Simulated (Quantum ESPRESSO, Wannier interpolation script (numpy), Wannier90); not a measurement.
# 2H CrTe2 monolayer: intrinsic Hall effects, part 3 of 3

Aim: the intrinsic anomalous Hall and Nernst conductivities of 2H CrTe2 monolayer, and how far they are converged.

Quantum ESPRESSO and Wannier90; PBE, plane waves, spinors with spin–orbit coupling; Wannier interpolation.

So far. Step 3 (Relaxation): Over 6 geometries the lattice constant goes from 3.660 to 3.665 Å and the thickness between the outer atoms from 3.41 to 3.40 Å; the total force ends at 0.0031 eV/Å. Step 4 (The state with spin–orbit coupling): The run ends ferromagnetic, in the typed pattern.

### Step 10. Sums over the zone

Level of this step: Wannier interpolation of PBE plane-wave DFT on spinors with spin-orbit coupling, PseudoDojo norm-conserving fully relativistic potentials; rigid bands, intrinsic parts; majority spin along the axis (Wannier interpolation script (numpy)).

The Berry curvature peaks sharply where spin–orbit coupling splits states near the Fermi energy, so the sum is repeated on finer meshes, and a temperature smooths the occupation step.

A script takes Wannier90's subspace and gauge as they are, with no iterations of its own, and reads the exact spin matrices. Pairs of states closer than 0.02 eV are damped in the spin and orbital sums (the key broadening serves the optics alone). Meshes are rounded to multiples of the Wannier mesh, and the results are averaged over the point group, which imposes its zeros and equalities. The cell holds 16.6 Å along the normal, vacuum included. Logs give S/cm of that cell; tables and results give the sheet's conductance, and components with a current or field along the normal have no meaning. The axis is that of the majority spin, which the programs print as a positive magnetization.

berry.in

```
seed = w
model = wannier90
reduce_mesh = true
fermi_energy = 1.34168
temperature = 100
threads = 4
electrons = 18
moments = 0.000 -0.000 2.498  0.000 -0.000 -0.194  -0.000 0.000 -0.194
meshes = 52 52 1  108 108 1  164 164 1
outer_window = -11.31 19.69
frozen_window = -11.31 4.34
broadening = 0.1
plane = -0.5 -0.5 -0.0  1 0 0  0 1 0
plane_points = 61
node_window = 0.2
node_mesh = 14
```

Command:

```bash
> python berry.py berry.in
```

Log:

```text
Wannier interpolation of Berry-phase quantities

 bands 94, functions 28, k-points 16 (4 4 1), neighbours 8
 states in the outer window: 84 to 93; frozen: 25 to 26
 subspace: Omega_I = 35.3767 A^2 [...]; least singular value of the projections 3.83e-01; [...]; share on the trial orbitals 0.9454
 total spread 49.0424 A^2
   n      centre (A)                     spread (A^2)
   1   -0.0004    0.0002    8.2950     2.1834
   2   -0.0017    0.0009    8.2950     2.5285
   3    0.0000    0.0000    8.2950     0.8222
   4    0.0000    0.0000    8.2950     1.3675
   5    0.0000   -0.0042    8.2950     0.7842
   6    0.0000   -0.0028    8.2950     1.0039
[...]
sums are averaged over 12 operations of the point group (6 with time reversal)
 Fermi level of the model for 18 electrons at 100 K: 1.3139 eV (-28 meV from the typed one)
 model ready after 1 s

 anomalous Hall conductivity at the Fermi level (S/cm)
   mesh            T = 0: yz          zx          xy    |  T: yz          zx          xy       seconds   points summed
   52   52    1          0.0         0.0       -43.6  |         0.0         0.0       -41.0       1.1      2704
  108  108    1          0.0         0.0       -45.1  |         0.0         0.0       -40.6       0.9      2176
  164  164    1          0.0         0.0       -41.2  |         0.0         0.0       -40.0       2.0      4816
 mesh 52 52 1: spin Hall z:xy x:yz y:zx      12.6      -4.8      -4.3; orbital      99.8     -15.3      31.5; Nernst   0.000   0.000  -0.049
 mesh 108 108 1: spin Hall z:xy x:yz y:zx      12.4      -4.8      -4.3; orbital      99.9     -15.4      31.3; Nernst   0.000   0.000  -0.035
 mesh 164 164 1: spin Hall z:xy x:yz y:zx      12.2      -4.8      -4.3; orbital     100.1     -15.4      31.5; Nernst   0.000   0.000  -0.034
 largest part removed by the averaging on the shifted mesh 52 52 1 (noise of model and mesh): ahc 0, shc 0, ohc 0

 at the Fermi level, T = 100 K: states below 18.000, density of states 3.067 /eV a cell
 anomalous Nernst conductivity yz zx xy (A/(m K)):     0.000     0.000    -0.034
 plasma energies xx yy zz (eV):    1.664    1.664    0.000
 spin moment of the model (muB):    0.000    0.000    2.075
 orbital moment about the atoms (muB):   0.0000   0.0000   0.0299
 spin Hall conductivity ((hbar/e) S/cm); rows current, columns field
   x         0.0        0.0        0.0
             0.0        0.0       -4.8
             0.0        4.3        0.0
   y         0.0        0.0        4.8
             0.0        0.0        0.0
            -4.3        0.0        0.0
   z         0.0       12.2        0.0
           -12.2        0.0        0.0
             0.0        0.0        0.0
 orbital (atom-centred) Hall conductivity ((hbar/e) S/cm); rows current, columns field
   x         0.0        0.0        0.0
             0.0        0.0      -15.4
             0.0      -31.5        0.0
   y         0.0        0.0       15.4
             0.0        0.0        0.0
            31.5        0.0        0.0
   z         0.0      100.1        0.0
          -100.1        0.0        0.0
             0.0        0.0        0.0
[...]
curvature map on 61 x 61 points: largest |Omega| x y z (A^2)        0.0        0.0      107.7

 touching points of neighbouring bands within 0.2 eV: 0 found (0 s; the search isn't exhaustive)
    k (fractional)              lower band  E-EF (eV)  Chern number

 done after 7 s
```

Wall time 7.4 s (4 threads of Arm Neoverse V1, shared host); peak memory 0.14 GiB; 20 s of CPU time.

Counting electrons on the dense mesh moves the Fermi energy by -28 meV from the typed one; the mesh and smearing of the self-consistent run and the miss of the model all enter. All sums of the script use the moved value.

The model follows the run's bands within 1.5 eV of the Fermi energy to 29 meV r.m.s. and 172 meV at worst, inside the 50 and 400 meV that were set as limits.

On the meshes from coarse to fine the Hall conductance at 100 K reads -0.176, -0.174 and -0.171 e²/h. The last step changes it by about 2 %, in the same direction as the step before and not much less, so it is still drifting.

On the meshes from coarse to fine the spin Hall component z:xy at 100 K reads 0.054, 0.053 and 0.052 (hbar/e) e²/h. The value is small, and the last step changes it by about 8.6e-4.

T = 100 K, mesh [164, 164, 1]. The anomalous Hall conductivity, xy by shift of the Fermi energy, zero at the neutral filling:

| shift of the Fermi energy (eV) | anomalous Hall conductivity, xy (e²/h) |
| --- | --- |
| -1.50 | 2.45 |
| -1.35 | 1.15 |
| -1.20 | 0.219 |
| -1.05 | 0.761 |
| -0.95 | -1.15 |
| -0.80 | 0.732 |
| -0.65 | 1.51 |
| -0.50 | 1.06 |
| -0.35 | 0.169 |
| -0.20 | 0.079 |
| -0.05 | -0.149 |
| 0.00 | -0.171 |
| 0.05 | -0.107 |
| 0.20 | 0.003 |
| 0.35 | -0.025 |
| 0.50 | -0.07 |
| 0.65 | -0.124 |
| 0.80 | -0.19 |
| 0.95 | -0.148 |
| 1.05 | 0.87 |
| 1.20 | -0.851 |
| 1.35 | -0.886 |
| 1.50 | -0.721 |

T = 100 K, mesh [164, 164, 1]. Table of spin Hall conductivity, z:xy by shift of the Fermi energy, zero at the neutral filling:

shift of the Fermi energy (eV), spin Hall conductivity, z:xy ((hbar/e) e²/h) and a bar from the least value:
```
    -1.50     -0.445 
    -1.35      0.806 ############################
    -1.20      0.815 ############################
    -1.05      0.344 ##################
    -0.95     -0.243 ####
    -0.80      0.492 #####################
    -0.65      0.907 ##############################
    -0.50      0.603 #######################
    -0.35      0.081 ############
    -0.20     -0.045 #########
    -0.05      0.030 ###########
     0.00      0.052 ###########
     0.05      0.043 ###########
     0.20      0.021 ##########
     0.35      0.038 ###########
     0.50      0.060 ###########
     0.65      0.079 ############
     0.80      0.092 ############
     0.95      0.133 #############
     1.05      0.132 #############
     1.20      0.288 ################
     1.35      0.495 #####################
     1.50      0.401 ###################
```

Sign(Ω) log10(1 + |Ω|/Å²), Ω along z of the filled states over k along [1.0, 0.0, 0.0] and k along [0.0, 1.0, 0.0].

Ten even steps from '_' (-1.45) to '@' (1.62), each cell a mean:
```
==++++++++++********++++++++++==--------------------------==
--====++++************++++++++==----------::::::::----------
------==++**##%%@@@@@@%%****==------------::::----::::------
----::::==++**##%%######****++--::::------::::--------::----
----..::::==++++--::::::--==++==--::..------::--------::::--
----::__..--====--::::..::--======::....::----::::::::::::--
----..____==****++----::::--==++**++--..__::--------::::----
----..____++******++==------==++******++::__..--------------
----......==**##****++==========++**##****::....::----------
----::::::--++******++====++++++==++******++--::::::--------
====------====++++++++==++######**==++++++++====--------====
++++++++++++++====--======++######========--====++++++++++++
++++++++++****++--::::----====****====----::::--++******++++
++++++++++**##%%**::..::::--============--::..::==%%%%**++++
++++++++++++**##@@##--::::--==++++++++++--::::::::@@@@****++
******************%%@@++----==++********++==----==@@@@******
********************##%%**++==++****##****++====**##%%******
********************++******++====++******++====++**##******
++******************++++++**++----::::::::..::::--==++**++++
++++****************++++++++==--::::..________..::--==++++++
++++++**************++++++++++----::::::::::::::::----==++++
++++++++++********++++++++++++==--------------------------==
```
Columns: k along [1.0, 0.0, 0.0] from -0.5 to 0.5; rows upwards: k along [0.0, 1.0, 0.0] from -0.5 to 0.5.

### Step 11. Size in conductance quanta

The log gives -40.0 S/cm for a cell 16.59 Å high. A sheet's conductance is that value times the height: -40.0 S/cm × 16.59×10⁻⁸ cm = -0.663×10⁻⁵ S. One quantum is e²/h = 3.874×10⁻⁵ S, so the sheet carries -0.171 e²/h, whatever the vacuum.

### Step 12. Results

| Property | Result |
| --- | --- |
| state | ferromagnetic |
| anomalous Hall conductivity at 100 K, σ_xy | -0.171 e²/h |
| anomalous Nernst conductivity at 100 K | -0.057 nA/K, in doubt |
| spin Hall conductivity z:xy (spin:current,field) at 100 K | 0.052 (hbar/e) e²/h |
| Wannier functions | 28, miss along the path 29 meV r.m.s. near the Fermi energy |

At 100 K the intrinsic Hall conductivity of the sheet is -0.171 e²/h. The spin Hall conductivity z:xy is 0.052 (hbar/e) e²/h. In doubt: the Nernst value (not checked against a second model). A shift of the Fermi energy by ±0.1 eV moves the largest component between -0.171 and -0.038 e²/h, so doping, disorder or another functional can change it much. The curvature on the map reaches about 108 Å². In the results only the spin Hall component with the spin along the moments is given; where spin–orbit splittings are small, it also hangs on the damping of close pairs (0.02 eV here). Only the intrinsic part is computed; wherever there are carriers, scattering adds side-jump and skew parts of either sign. The typed magnetic state was kept; it was not shown to be the lowest, and a real sample may order otherwise.

[Logs and program files are shortened in this print: banners, set-up blocks, solver, clock and traceback lines can be left out without a mark of their own.]

[Logs are printed without paths, hosts, clocks, repeated set-up lines and the standing remarks that a program may print on its own settings, such as how far it seeks lower states.]

[Hosts, paths, dates, database ids (printed as entryN), source tags and the programs' standing remarks are cut or masked in the printed files.]

[Where a cell is said to come from a database of computed structures, the database is the Materials Project.]

[Lattice constants of own cells that a recipe calls measured were typed without a cited source.]

[This study's Quantum ESPRESSO runs used version 7.5.]
